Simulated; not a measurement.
**Offsets and T(E) for CdS/MgS**

Wanted: offsets, T(E) and decay with thickness for CdS/MgS. The lead is CdS zinc blende(111) and the layer set into it MgS zinc blende(111), on a common net of side 4.2 Å (+0.0 % and +4.2 % against typed lattice constants near PBE's). Layer spacings come from each crystal relaxed along the normal on that net, and the joins take bond lengths estimated from both crystals. The first steps treat the bulk crystals alone. PBEsol has lattice constants of its own, so the true strain differs.

Main program and level: unnamed code; PBEsol DFT, plane waves, PAW files, in the first sound run; inputs show where later runs differ.

This is a report of a sequence of runs, with most program output left out.

### 1. Starting point

It takes space group F-43m (No. 216, cubic). Conventional cell: a = 5.940 Å, b = 5.940 Å, c = 5.940 Å, α = 90.00°, β = 90.00°, γ = 90.00°. Cd has 4 S at 2.57 Å nearest. S has 4 Cd at 2.57 Å nearest. Farther neighbours and most contacts between anions are not listed.

### 2. Relaxing along the normal, strain -0.0001, crystal CdS zinc blende(111)

The crystal is held to the common net and relaxed along the normal.

Input file input.yaml:

```yaml
crystal:
  lattice:
    - [4.2, 0.0, 0.0]
    - [-2.1, 3.6373066959, 0.0]
    - [0.0, 0.0, 10.288749211]
  atoms:
    - { symbol: Cd, position: [0.0, 0.0, 0.0] }
    - { symbol: S, position: [0.0, 0.0, 0.25] }
    - { symbol: Cd, position: [0.3333333333, 0.6666666667, 0.3333333333] }
    - { symbol: S, position: [0.3333333333, 0.6666666667, 0.5833333333] }
    - { symbol: Cd, position: [0.6666666667, 0.3333333333, 0.6666666667] }
    - { symbol: S, position: [0.6666666667, 0.3333333333, 0.9166666667] }
kpoints:
  mp_grid: { grid: [6, 6, 4] }
scf:
  occupations: { method: fixed }
  max_iter: 120
hamiltonian:
  xc: pbesol
output: {}
relax:
  f_tol: 0.01
  max_steps: 40
  cell: { fix: [a, b, angles] }
```

Command:

```
dft run input.yaml --threads 4 --pin off --max-ram 10240MiB --backend cpu --events-out ev --progress --plain --runs-dir out
```

It took 12 s on 4 threads of Arm Neoverse V2, shared host; peak memory 0.49 GiB.

Relaxation path:

```tsv
step	energy less that of the first step (eV)	largest force component (eV/Å)	pressure (GPa)	volume (Å³)
1	0.0000	0.0013	-3.16	157.18
2	-0.0583	0.0391	-1.28	151.39
3	-0.0587	0.0121	-1.31	151.44
4	-0.0588	0.0003	-1.30	151.38
5*	-0.0580	0.0003	-1.30	151.38
```

Relaxation steps marked * repeat the geometry before them on a plane-wave basis chosen anew for their cell, so energy and pressure can jump there.

Forces are held to the 18 operations that the run works with; a distortion that breaks them can't arise in this run.

```tsv
cell as run	before	after	change
a (Å)	4.200	4.200	+0.0 %
b (Å)	4.200	4.200	+0.0 %
c (Å)	10.289	9.909	-3.7 %
volume (Å³/atom)	26.20	25.23	-3.7 %
```

The atoms that moved most (Å, as changes of fractional coordinates times the final cell):

```tsv
atom	dx	dy	dz	length
S6	0.000	0.000	0.027	0.027
Cd1	0.000	0.000	-0.027	0.027
Cd3	0.000	0.000	-0.027	0.027
S2	0.000	0.000	0.027	0.027
Cd5	0.000	0.000	-0.027	0.027
S4	0.000	0.000	0.027	0.027
```

Final coordinates:

```xyz
6
Lattice="4.2000 0.0000 0.0000 -2.1000 3.6373 0.0000 0.0000 0.0000 9.9095" Properties=species:S:1:pos:R:3 pbc="T T T"
Cd    0.0000    0.0000   -0.0269
S     0.0000    0.0000    2.5042
Cd    0.0000    2.4249    3.2763
S     0.0000    2.4249    5.8074
Cd    2.1000    1.2124    6.5795
S     2.1000    1.2124    9.1105
```

This step gave:

```yaml
free_energy: -27210.6303 eV
fermi_energy: 6.646 eV
pressure: -1.295 GPa
```

The relaxation ends with a largest force component of 2.9e-4 eV/Å.

### 3. The bulk crystal and its band edges, strain -0.0001, crystal CdS zinc blende(111)

The band edges of this cell are searched, off the mesh as well.

Input file input.yaml:

```yaml
crystal:
  lattice:
    - [4.2, 0.0, 0.0]
    - [-2.1, 3.6373066959, 0.0]
    - [0.0, 0.0, 9.9094691574]
  atoms:
    - { symbol: Cd, position: [0.0, 0.0, -0.0027106778] }
    - { symbol: S, position: [0.0, 0.0, 0.2527106778] }
    - { symbol: Cd, position: [0.3333333333, 0.6666666667, 0.3306226555] }
    - { symbol: S, position: [0.3333333333, 0.6666666667, 0.5860440112] }
    - { symbol: Cd, position: [0.6666666667, 0.3333333333, 0.6639559888] }
    - { symbol: S, position: [0.6666666667, 0.3333333333, 0.9193773445] }
kpoints:
  mp_grid: { grid: [8, 8, 4] }
  band_path: { path: [VBM, CBM], npoints: 24 }
scf:
  occupations: { method: fixed }
  max_iter: 120
hamiltonian:
  xc: pbesol
output:
  eigenvalues: true
checkpoint:
  write: CdS.run
  compress: false
  write_wavefunctions: false
```

The job ended after 16 s (4 threads; peak memory 0.49 GiB).

This step gave:

| Property | Result |
| --- | --- |
| free energy | -27210.6337 eV |
| Fermi energy | 6.645 eV |
| gap on the k-mesh | 0.8763 eV |
| gap on path | 0.8763 eV, by band count; negative where bands overlap |
| edge places on path | 0, 0 1/A along the path |

Levels at VBM (eV): -7.75, -7.75, -7.72, -7.65, -7.65, -7.65, -7.65, -7.28, -7.28, -7.26, -7.26, -7.26, -7.26, -7.26, -7.26, -3.35, -3.35, -0.72, -0.72, -0.72, -0.72, -0.12, -0.12, 0.00, 0.88, 2.59, 2.59, 6.20, 6.20, 6.58, 6.58, 6.68.

The searched edges give 0.876 eV, as on the mesh.

### 4. Relaxing along the normal, strain 0.0421, crystal MgS zinc blende(111)

System of this step: MgS. Symmetry: R3m, No. 160, trigonal system. Conventional cell: a = 4.200 Å, b = 4.200 Å, c = 9.582 Å, α = 90.00°, β = 90.00°, γ = 120.00°. Nearest to Mg lie 4 S at 2.40 to 2.55 Å. Nearest to S lie 4 Mg at 2.40 to 2.55 Å. Farther neighbours and most contacts between anions are not listed.

Input file input.yaml:

```yaml
crystal:
  lattice:
    - [4.2, 0.0, 0.0]
    - [-2.1, 3.6373066959, 0.0]
    - [0.0, 0.0, 9.5820724816]
  atoms:
    - { symbol: Mg, position: [0.0, 0.0, 0.0] }
    - { symbol: S, position: [0.0, 0.0, 0.25] }
    - { symbol: Mg, position: [0.3333333333, 0.6666666667, 0.3333333333] }
    - { symbol: S, position: [0.3333333333, 0.6666666667, 0.5833333333] }
    - { symbol: Mg, position: [0.6666666667, 0.3333333333, 0.6666666667] }
    - { symbol: S, position: [0.6666666667, 0.3333333333, 0.9166666667] }
kpoints:
  mp_grid: { grid: [6, 6, 4] }
scf:
  occupations: { method: fixed }
  max_iter: 120
hamiltonian:
  xc: pbesol
output: {}
relax:
  f_tol: 0.01
  max_steps: 40
  cell: { fix: [a, b, angles] }
```

Elapsed: 7.2 s, on 4 threads; peak memory 0.41 GiB.

The steps of the relaxation:

```tsv
step	energy less that of the first step (eV)	largest force component (eV/Å)	pressure (GPa)	volume (Å³)
1	0.0000	0.4388	-3.48	146.38
2	-0.0505	0.2103	-3.03	143.84
3	-0.0628	0.0259	-3.15	143.58
4	-0.0630	0.0005	-3.12	143.38
5*	-0.0630	0.0005	-3.12	143.38
```

Relaxation steps marked * repeat the geometry before them on a plane-wave basis chosen anew for their cell, so energy and pressure can jump there.

Forces are held to the 18 operations that the run works with; a distortion that breaks them can't arise in this run.

```tsv
conventional cell, symmetrised	before	after	change
a (Å)	4.200	4.200	+0.0 %
b (Å)	4.200	4.200	+0.0 %
c (Å)	9.582	9.386	-2.1 %
volume (Å³/atom)	24.40	23.90	-2.1 %
```

The atoms that moved most (Å, as changes of fractional coordinates times the final cell):

```tsv
atom	dx	dy	dz	length
Mg5	0.000	0.000	-0.055	0.055
Mg1	0.000	0.000	-0.055	0.055
S4	0.000	0.000	0.055	0.055
S2	0.000	0.000	0.055	0.055
S6	0.000	0.000	0.055	0.055
Mg3	0.000	0.000	-0.055	0.055
```

Final coordinates:

```cif
data_structure
_symmetry_space_group_name_H-M 'P 1'
_symmetry_Int_Tables_number 1
_cell_length_a 4.2000
_cell_length_b 4.2000
_cell_length_c 9.3855
_cell_angle_alpha 90.000
_cell_angle_beta 90.000
_cell_angle_gamma 120.000
_cell_volume 143.38
loop_
_atom_site_label
_atom_site_type_symbol
_atom_site_fract_x
_atom_site_fract_y
_atom_site_fract_z
_atom_site_occupancy
Mg1 Mg 0.00000 0.00000 0.99416 1
S2 S 0.00000 0.00000 0.25584 1
Mg3 Mg 0.33333 0.66667 0.32749 1
S4 S 0.33333 0.66667 0.58918 1
Mg5 Mg 0.66667 0.33333 0.66082 1
S6 S 0.66667 0.33333 0.92251 1
```

Numbers from this step:

```
free energy  : -8399.0754 eV
Fermi energy : 2.962 eV
pressure     : -3.125 GPa
```

The relaxation ends with a largest force component of 5.3e-4 eV/Å.

### 5. The bulk crystal and its band edges, strain 0.0421, crystal MgS zinc blende(111)

The band edges of the next crystal.

Input file input.yaml:

```yaml
crystal:
  lattice:
    - [4.2, 0.0, 0.0]
    - [-2.1, 3.6373066959, 0.0]
    - [0.0, 0.0, 9.3855203172]
  atoms:
    - { symbol: Mg, position: [0.0, 0.0, -0.0058445627] }
    - { symbol: S, position: [0.0, 0.0, 0.2558445627] }
    - { symbol: Mg, position: [0.3333333333, 0.6666666667, 0.3274887706] }
    - { symbol: S, position: [0.3333333333, 0.6666666667, 0.589177896] }
    - { symbol: Mg, position: [0.6666666667, 0.3333333333, 0.660822104] }
    - { symbol: S, position: [0.6666666667, 0.3333333333, 0.9225112294] }
kpoints:
  mp_grid: { grid: [8, 8, 4] }
  band_path: { path: [VBM, CBM], npoints: 24 }
scf:
  occupations: { method: fixed }
  max_iter: 120
hamiltonian:
  xc: pbesol
output:
  eigenvalues: true
checkpoint:
  write: MgS.run
  compress: false
  write_wavefunctions: false
```

Elapsed: 9.5 s, on 4 threads; peak memory 0.41 GiB.

Numbers from this step:

```yaml
free_energy: -8399.0759 eV
gap_on_the_k_mesh: 2.656 eV
gap_on_path: 2.656 eV, by band count; negative where bands overlap
```

Levels at VBM (eV): -2.54, -2.54, -0.76, -0.76, -0.76, -0.76, -0.42, -0.42, 0.00, 2.66, 4.23, 4.23, 7.01, 7.01, 7.01.

The searched edges give 2.66 eV, as on the mesh.

### 6. T(E) of the stack, stack CdS 10 / MgS 2, barrier thickness 3.15 Å

This step: PBEsol DFT, plane waves, PAW files; ballistic transmission by layer matching, the first crystal as both leads.

System of this step: CdS (10) / MgS (2). The cell holds 12 atoms: 6 S, 5 Cd and 1 Mg. Cell: a = 4.200 Å, b = 4.200 Å, c = 19.644 Å, α = 90.0°, β = 90.0°, γ = 120.0°. Regions: 0: CdS, 10 atoms (5 S and 5 Cd); 1: MgS, 2 atoms (1 S and 1 Mg). The structure's axis is c.

The layer is set into the first crystal, whose middle serves as both leads. T(E) is solved over a window about the lead's gap, at the wavevectors (0, 0).

Input file input.yaml:

```yaml
crystal:
  lattice:
    - [4.2, 0.0, 0.0]
    - [-2.1, 3.6373066959, 0.0]
    - [0.0, 0.0, 19.6442887014]
  atoms:
    - { symbol: S, position: [0.0, 0.0, 0.0] }
    - { symbol: Cd, position: [0.3333333333, 0.6666666667, 0.0393023311] }
    - { symbol: S, position: [0.3333333333, 0.6666666667, 0.1681484342] }
    - { symbol: Cd, position: [0.6666666667, 0.3333333333, 0.2074507653] }
    - { symbol: S, position: [0.6666666667, 0.3333333333, 0.3362968684] }
    - { symbol: Cd, position: [0.0, 0.0, 0.3755991995] }
    - { symbol: S, position: [0.0, 0.0, 0.5044453026] }
    - { symbol: Cd, position: [0.3333333333, 0.6666666667, 0.5437476337] }
    - { symbol: S, position: [0.3333333333, 0.6666666667, 0.6725937367] }
    - { symbol: Cd, position: [0.6666666667, 0.3333333333, 0.7118960679] }
    - { symbol: S, position: [0.6666666667, 0.3333333333, 0.8395967631] }
    - { symbol: Mg, position: [0.0, 0.0, 0.8738264662] }
kpoints:
  mp_grid: { grid: [8, 8, 1] }
scf:
  occupations: { method: fermi_dirac, width: 0.02585 }
  max_iter: 120
hamiltonian:
  xc: pbesol
output:
  eigenvalues: true
  transmission:
    leads: [[4, 6]]
    kpoints: [[0.0, 0.0]]
    e_range: [-1.94, 2.46]
    de: 0.06
  write_potential: true
  write_density: true
  volumetric_format: npy
```

Wall time 9.8 s (4 threads); peak memory 0.85 GiB.

Numbers from this step:

```
free energy                                     : -48150.7496 eV
Fermi energy                                    : 6.628 eV
potential step in the lower lead                : 17.3 meV
slowest decay in the lead, at its filling level : 0.078 Å⁻¹
```

One spin. The transmission, mean over the listed wavevectors by energy, zero at the Fermi level:

```tsv
energy (eV)	transmission, mean over the listed wavevectors
-1.94	0.718
-1.76	0.726
-1.64	0.731
-1.46	0.740
-1.34	0.771
-1.16	0.963
-1.04	0.995
-0.86	0.949
-0.74	0.869
-0.56	0.670
-0.44	0
-0.26	0
-0.14	0
-0.02	0
0.04	0
0.16	0
0.34	0
0.46	0.352
0.64	0.684
0.76	0.748
0.94	0.800
1.06	0.823
1.24	0.849
1.36	0.863
1.54	0.880
1.66	0.890
1.84	0.904
1.96	0.915
2.02	0.917
2.14	0
2.26	0
2.44	0
```

Lower lead, k parallel (0, 0); values up to 1.5 1/Å, a degenerate pair printed once or twice; energies at which all values exceed this have no row. The Im kz of the slowest decaying states by energy, zero at the Fermi level:

```tsv
energy (eV)	decay 1 (Å⁻¹)	decay 2 (Å⁻¹)	decay 3 (Å⁻¹)	decay 4 (Å⁻¹)
-1.7600	0.434	1.04	1.20	-
-1.5200	0.287	1.05	1.18	-
-1.2800	1.05	1.15	-	-
-0.9800	1.07	1.11	-	-
-0.7400	1.07	1.08	1.43	-
-0.5000	0.177	1.04	1.09	1.38
-0.2600	0.0646	0.332	0.999	1.11
-0.0200	0.0780	0.415	0.958	1.14
0.2200	0.0659	0.470	0.913	1.17
0.5200	0.518	0.852	1.22	1.23
0.7600	0.545	0.797	1.19	1.30
1.0000	0.564	0.737	1.16	1.42
1.2400	0.578	0.670	1.13	1.41
1.4800	0.588	0.592	1.10	1.41
1.7200	0.495	0.593	1.07	1.40
2.0200	0.286	0.595	1.04	1.40
2.2600	0.207	0.593	1.01	1.39
```

Lower lead, k parallel (0, 0). Re kz of states that move upwards against energy, zero at the Fermi level:

```tsv
energy (eV)	channel 1 (Å⁻¹)	channel 2 (Å⁻¹)	channel 3 (Å⁻¹)
-1.820	-0.294	-	-
-1.580	-0.253	-	-
-1.400	-0.223	-	-
-1.220	-0.676	-0.676	-0.191
-0.980	-0.466	-0.466	-0.147
-0.800	-0.322	-0.322	-0.112
-0.620	-0.129	-0.129	-0.0714
-0.380	-	-	-
-0.200	-	-	-
-0.020	-	-	-
0.220	-	-	-
0.400	-	-	-
0.580	0.0759	-	-
0.820	0.135	-	-
1.000	0.175	-	-
1.180	0.217	-	-
1.420	0.275	-	-
1.600	0.323	-	-
1.780	0.380	-	-
2.020	0.490	-	-
2.200	-	-	-
```

At the listed wavevectors the lead's channels close after -0.50 eV and open again at +0.46 eV (grid energies). At +0.66 eV, 0.2 eV over the upper of these grid energies, the mean transmission is 0.70, and at -0.70 eV it is 0.83. In the worse lead the potential repeats within 17 meV, which the program lets pass.

### 7. Transmission through the layer, stack CdS 10 / MgS 4, barrier thickness 6.28 Å

System of this step: CdS (10) / MgS (4). The cell holds 14 atoms: 7 S, 5 Cd and 2 Mg. Cell: a = 4.200 Å, b = 4.200 Å, c = 22.902 Å, α = 95.3°, β = 84.7°, γ = 120.0°. Regions: 0: CdS, 10 atoms (5 S and 5 Cd); 1: MgS, 4 atoms (2 S and 2 Mg). The structure's axis is c.

A thicker layer on the same net, with the same lead.

Input file input.yaml:

```yaml
crystal:
  lattice:
    - [4.2, 0.0, 0.0]
    - [-2.1, 3.6373066959, 0.0]
    - [2.1, -1.2124355653, 22.7727954738]
  atoms:
    - { symbol: S, position: [0.0, 0.0, 0.0] }
    - { symbol: Cd, position: [0.3220323296, 0.6779676704, 0.0339030112] }
    - { symbol: S, position: [0.2849838837, 0.7150161163, 0.145048349] }
    - { symbol: Cd, position: [0.6070162133, 0.3929837867, 0.1789513602] }
    - { symbol: S, position: [0.5699677673, 0.4300322327, 0.290096698] }
    - { symbol: Cd, position: [-0.1079999031, 0.1079999031, 0.3239997092] }
    - { symbol: S, position: [-0.145048349, 0.145048349, 0.435145047] }
    - { symbol: Cd, position: [0.1769839806, 0.8230160194, 0.4690480582] }
    - { symbol: S, position: [0.1399355347, 0.8600644653, 0.580193396] }
    - { symbol: Cd, position: [0.4619678643, 0.5380321357, 0.6140964072] }
    - { symbol: S, position: [0.4252487692, 0.5747512308, 0.7242536924] }
    - { symbol: Mg, position: [-0.2512603162, 0.2512603162, 0.7537809487] }
    - { symbol: S, position: [-0.2872109399, 0.2872109399, 0.8616328198] }
    - { symbol: Mg, position: [0.0362799746, 0.9637200254, 0.8911600762] }
kpoints:
  mp_grid: { grid: [8, 8, 1] }
scf:
  occupations: { method: fermi_dirac, width: 0.02585 }
  max_iter: 120
hamiltonian:
  xc: pbesol
output:
  eigenvalues: true
  transmission:
    leads: [[4, 6]]
    kpoints: [[0.0, 0.0]]
    e_range: [-1.94, 2.46]
    de: 0.06
  write_potential: true
  write_density: true
  volumetric_format: npy
  elf: true
```

Elapsed: 22 s, on 4 threads; peak memory 1.2 GiB; 85 s of CPU time.

Numbers from this step:

| Item | Value |
| --- | --- |
| free energy | -50950.4420 eV |
| Fermi energy | 6.302 eV |
| potential step in the lower lead | 33.5 meV |

One spin. Table of transmission, mean over the listed wavevectors by energy, zero at the Fermi level:

energy (eV), transmission, mean over the listed wavevectors and a bar:
```
   -1.820      0.588 ##############################
   -1.580      0.529 ###########################
   -1.400      0.496 #########################
   -1.220      0.477 ########################
   -0.980      0.445 #######################
   -0.800      0.411 #####################
   -0.620      0.336 #################
   -0.380      0.000 
   -0.200      0.000 
   -0.020      0.000 
    0.220      0.000 
    0.400      0.009 
    0.580      0.229 ############
    0.820      0.355 ##################
    1.000      0.418 #####################
    1.180      0.472 ########################
    1.420      0.531 ###########################
    1.600      0.560 #############################
    1.720      0.565 #############################
    1.780      0.561 #############################
    2.020      0.352 ##################
    2.200      0.000 
    2.380      0.000
```

Electrostatic potential energy in the ca plane at fractional y = 0.000, with atoms of S and Mg within 0.2 Å of it. With pseudopotentials it is smooth inside the atoms' cores, unlike the true potential.

Ten even steps from '0' (-23 eV) to '9' (11 eV), each cell a mean:
```
00489999999999999842114788535789999999999999
12799999999999999741002686100589999999999999
78899999999999999852113786100489999999999999
98899999999999999975336898522689999999999999
98889999988999999998778999877889999999999999
88788999878899999999999999987678999999999999
98888999877899999999999999975335898756899999
88899999988899999999999999973113787300489999
47899999999999999999999999974223787200179999
01699999999999999988889999986445898510389999
00489999999999999874347899888778999866799999
```
Columns run along c (16.0 Å, from fractional 0.00 to 0.70 of the cell; values clipped at the 3rd and 97th percentile), rows up along a (4.2 Å).

Valence density in the ca plane at fractional y = 0.000, with atoms of S and Mg within 0.2 Å of it. It is the smooth field of the valence electrons, not physical close to the nuclei.

Ten steps, logarithmic in the rise over the least value, from '0' (0 e/Å³) to '9' (22 e/Å³), each cell a mean:
```
57752122332100000111000000000000000146411233
68863123333200000000000000000000000111000123
57752123333200000000000000000000001111000012
24431112333100000000000000111100011211000000
11110011222100000000000000011000012221000000
00000000122210001111000000000000011211000000
00000000124431112222100000000000001111000000
00000000135642123333210000000000000111000011
00000000135642123333210000000000000134201123
11100000123321112333210000000000000279721233
34321011222110011222100000000000000279831233
```
Columns run along c (16.0 Å, from fractional 0.30 to 1.00 of the cell), rows up along a (4.2 Å). Atoms in or near the plane, at fractional coordinates: S at (0.00, 0.00), Mg at (0.89, 0.04).

ELF in the ca plane at fractional y = 0.000, with atoms of S and Mg within 0.2 Å of it. It is the smooth field of the valence electrons, not physical close to the nuclei.

Ten even steps from '0' (0.01) to '9' (0.90), each cell a mean:
```
45542379998520024676420000000000121024305995
56642389889841001222100001221000246410004898
45542389789851000000000013421001468885201478
23321379999741000000000025410001578888510124
11111257886420012322100014420001578888510001
21100023321111136775310002321001478888510000
32100001123321268898630000111001367887410122
22100001134531379889851000000000135421002467
11100001124432389889862000000000011012104889
11111123212221379899851000000000000143415997
23321257763111257898741000000000000142415992
```
Columns run along c (16.0 Å, from fractional 0.30 to 1.00 of the cell), rows up along a (4.2 Å). Atoms in or near the plane, at fractional coordinates: S at (0.00, 0.00), Mg at (0.89, 0.04).

At the listed wavevectors the lead's channels close after -0.50 eV and open again at +0.40 eV (grid energies). At +0.60 eV, 0.2 eV over the upper of these grid energies, the mean transmission is 0.24, and at -0.70 eV it is 0.38. In the worse lead the potential repeats within 34 meV, which the program flags as too much for a lead, so a field runs through the lead, as a polar stacking gives, or the lead is short.

(Continued in part 2 of 2.)

[Logs are printed without paths, hosts, clocks, repeated set-up lines and the standing remarks that a program may print on its own settings, such as how far it seeks lower states.]

[Hosts, paths, dates, database ids (printed as entryN), source tags and the programs' standing remarks are cut or masked in the printed files.]
